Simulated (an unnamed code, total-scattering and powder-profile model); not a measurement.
**LiCo2S2: G(r) from the structure**

Space group I4/mmm (no. 139), a = 3.6691 Å, c = 10.9897 Å.

```
site  atom  x    y       z
  4d    Co  0  1/2     1/4
  4e     S  0    0  0.3609
  2a    Li  0    0       0
```

A made-up structure: cell and coordinates come from a PBE relaxation of a made-up starting structure.

G(r) = 4πr[ρ(r) − ρ₀] is calculated in real space: each pair gives a Gaussian of variance (Ui + Uj)(1 − δ₂/r² + Qbroad²r²) and weight bi bj/⟨b⟩², damped by exp(−(Qdamp r)²/2) and cut at Qmax. Settings: neutron weights, Uiso Co 0.0072, S 0.0106, Li 0.015 Å², Qmax 30 Å⁻¹, Qdamp 0.02 Å⁻¹, Qbroad 0.02 Å⁻¹, δ₂ 2 Å², r up to 10.0 Å.

Predict G(r) up to 10 Å.

| maximum (Å) | G (Å⁻²) | heaviest pairs near it |
| --- | --- | --- |
| 2.20 | 11.1 | Co–S 2.202 Å, 4 per Co on average |
| 2.59 | 2.6 | Co–Co 2.594 Å, 4 per Co on average |
| 3.64 | 6.5 | S–S 3.559 to 3.669 Å, 8 per S on average; Co–Co 3.669 Å, 4 per Co on average; Li–Li 3.669 Å, 4 per Li on average |
| 4.28 | 7.2 | Co–S 4.279 Å, 8 per Co on average |

Weights bi bj/⟨b⟩² an atom pair: Co–Co 2.01, Co–S 2.30, Co–Li -1.54, S–S 2.63, S–Li -1.76, Li–Li 1.17.

Pairs of Li with the other elements have negative weight and lower G where they fall. Further pairs under 3.3 Å, not among the heaviest above: S–Li 3.011 Å, 4 per S; S–S 3.058 Å, 1 per S.

Maxima of clear prominence from the shortest distance on, r in Å (G in Å⁻²): 2.20 (11.1), 2.59 (2.6), 3.64 (6.5), 4.28 (7.2), 5.20 (-1.7), 5.93 (6.0), 6.75 (3.1), 7.91 (13.0), 8.71 (2.1), 9.36 (1.5).

r in Å, G in Å⁻²: 0.90 -0.8, 1.00 -0.9, 1.10 -0.9, 1.20 -1.0, 1.30 -1.1, 1.40 -1.2, 1.50 -1.3, 1.60 -1.4, 1.70 -1.4, 1.80 -1.5, 1.90 -1.4, 2.00 0.1, 2.10 6.2, 2.20 11.1, 2.30 6.4, 2.40 0.7, 2.50 1.3, 2.60 2.6, 2.70 0.1, 2.80 -3.4, 2.90 -5.8, 3.00 -7.2, 3.10 -7.3, 3.20 -7.5, 3.30 -7.0, 3.40 -3.9, 3.50 1.6, 3.60 6.0, 3.70 5.6, 3.80 1.1, 3.90 -2.5, 4.00 -3.1, 4.10 -0.1, 4.20 5.1, 4.30 7.1, 4.40 3.9, 4.50 1.2, 4.60 1.8, 4.70 1.4, 4.80 -2.4, 4.90 -6.6, 5.00 -6.8, 5.10 -3.6, 5.20 -1.7, 5.30 -3.1, 5.40 -4.4, 5.50 -3.1, 5.60 -0.3, 5.70 2.4, 5.80 4.7, 5.90 6.0, 6.00 5.6, 6.10 3.3, 6.20 0.4, 6.30 -1.8, 6.40 -3.2, 6.50 -2.7, 6.60 0.4, 6.70 2.8, 6.80 2.8, 6.90 1.5, 7.00 -1.4, 7.10 -5.2, 7.20 -6.6, 7.30 -4.8, 7.40 -2.2, 7.50 0.5, 7.60 3.6, 7.70 6.7, 7.80 10.5, 7.90 12.9, 8.00 10.8, 8.10 5.5, 8.20 0.7, 8.30 -3.8, 8.40 -6.9, 8.50 -5.7, 8.60 -1.1, 8.70 2.0, 8.80 0.3, 8.90 -4.0, 9.00 -6.7, 9.10 -5.9, 9.20 -2.3, 9.30 0.9, 9.40 1.1, 9.50 -1.5, 9.60 -4.7, 9.70 -5.4, 9.80 -2.3, 9.90 2.1, 10.00 4.5

Partial contributions at the maxima (each with its share of the baseline):

| r (Å) | Co-Co | Co-S | Co-Li | S-S | S-Li | Li-Li |
| --- | --- | --- | --- | --- | --- | --- |
| 2.20 | -0.6 | 11.6 | 0.5 | -0.8 | 0.5 | -0.1 |
| 2.60 | 4.2 | -1.6 | 0.5 | -0.9 | 0.5 | -0.1 |
| 3.65 | 2.1 | -2.3 | 0.6 | 4.8 | 0.8 | 0.5 |
| 4.30 | -1.2 | 8.1 | 0.9 | -1.5 | 0.9 | -0.2 |
| 5.20 | 0.7 | -3.2 | 0.1 | 0.5 | 0.1 | 0.2 |
| 5.95 | 2.1 | 3.9 | 0.4 | 2.4 | -3.1 | 0.3 |
| 6.75 | -0.3 | 4.0 | 1.3 | -2.4 | 0.7 | -0.3 |
| 7.90 | 2.9 | 7.1 | -0.4 | 4.2 | -1.6 | 0.7 |
| 8.70 | -2.3 | 2.1 | 1.4 | 0.9 | 0.3 | -0.3 |
| 9.35 | 1.2 | 3.5 | -1.2 | -1.1 | -0.9 | -0.1 |

Run time: 1.7 min on 4 threads of Arm Neoverse V1, shared host (unnamed code, cell relaxation, PBE, spin-polarised, LiCo2S2, 5 atoms, k-mesh 11×11×11, cutoff 420 eV).

[Logs are printed without paths, hosts, clocks, repeated set-up lines and the standing remarks that a program may print on its own settings, such as how far it seeks lower states.]

[A formula made up here can match a known compound.]
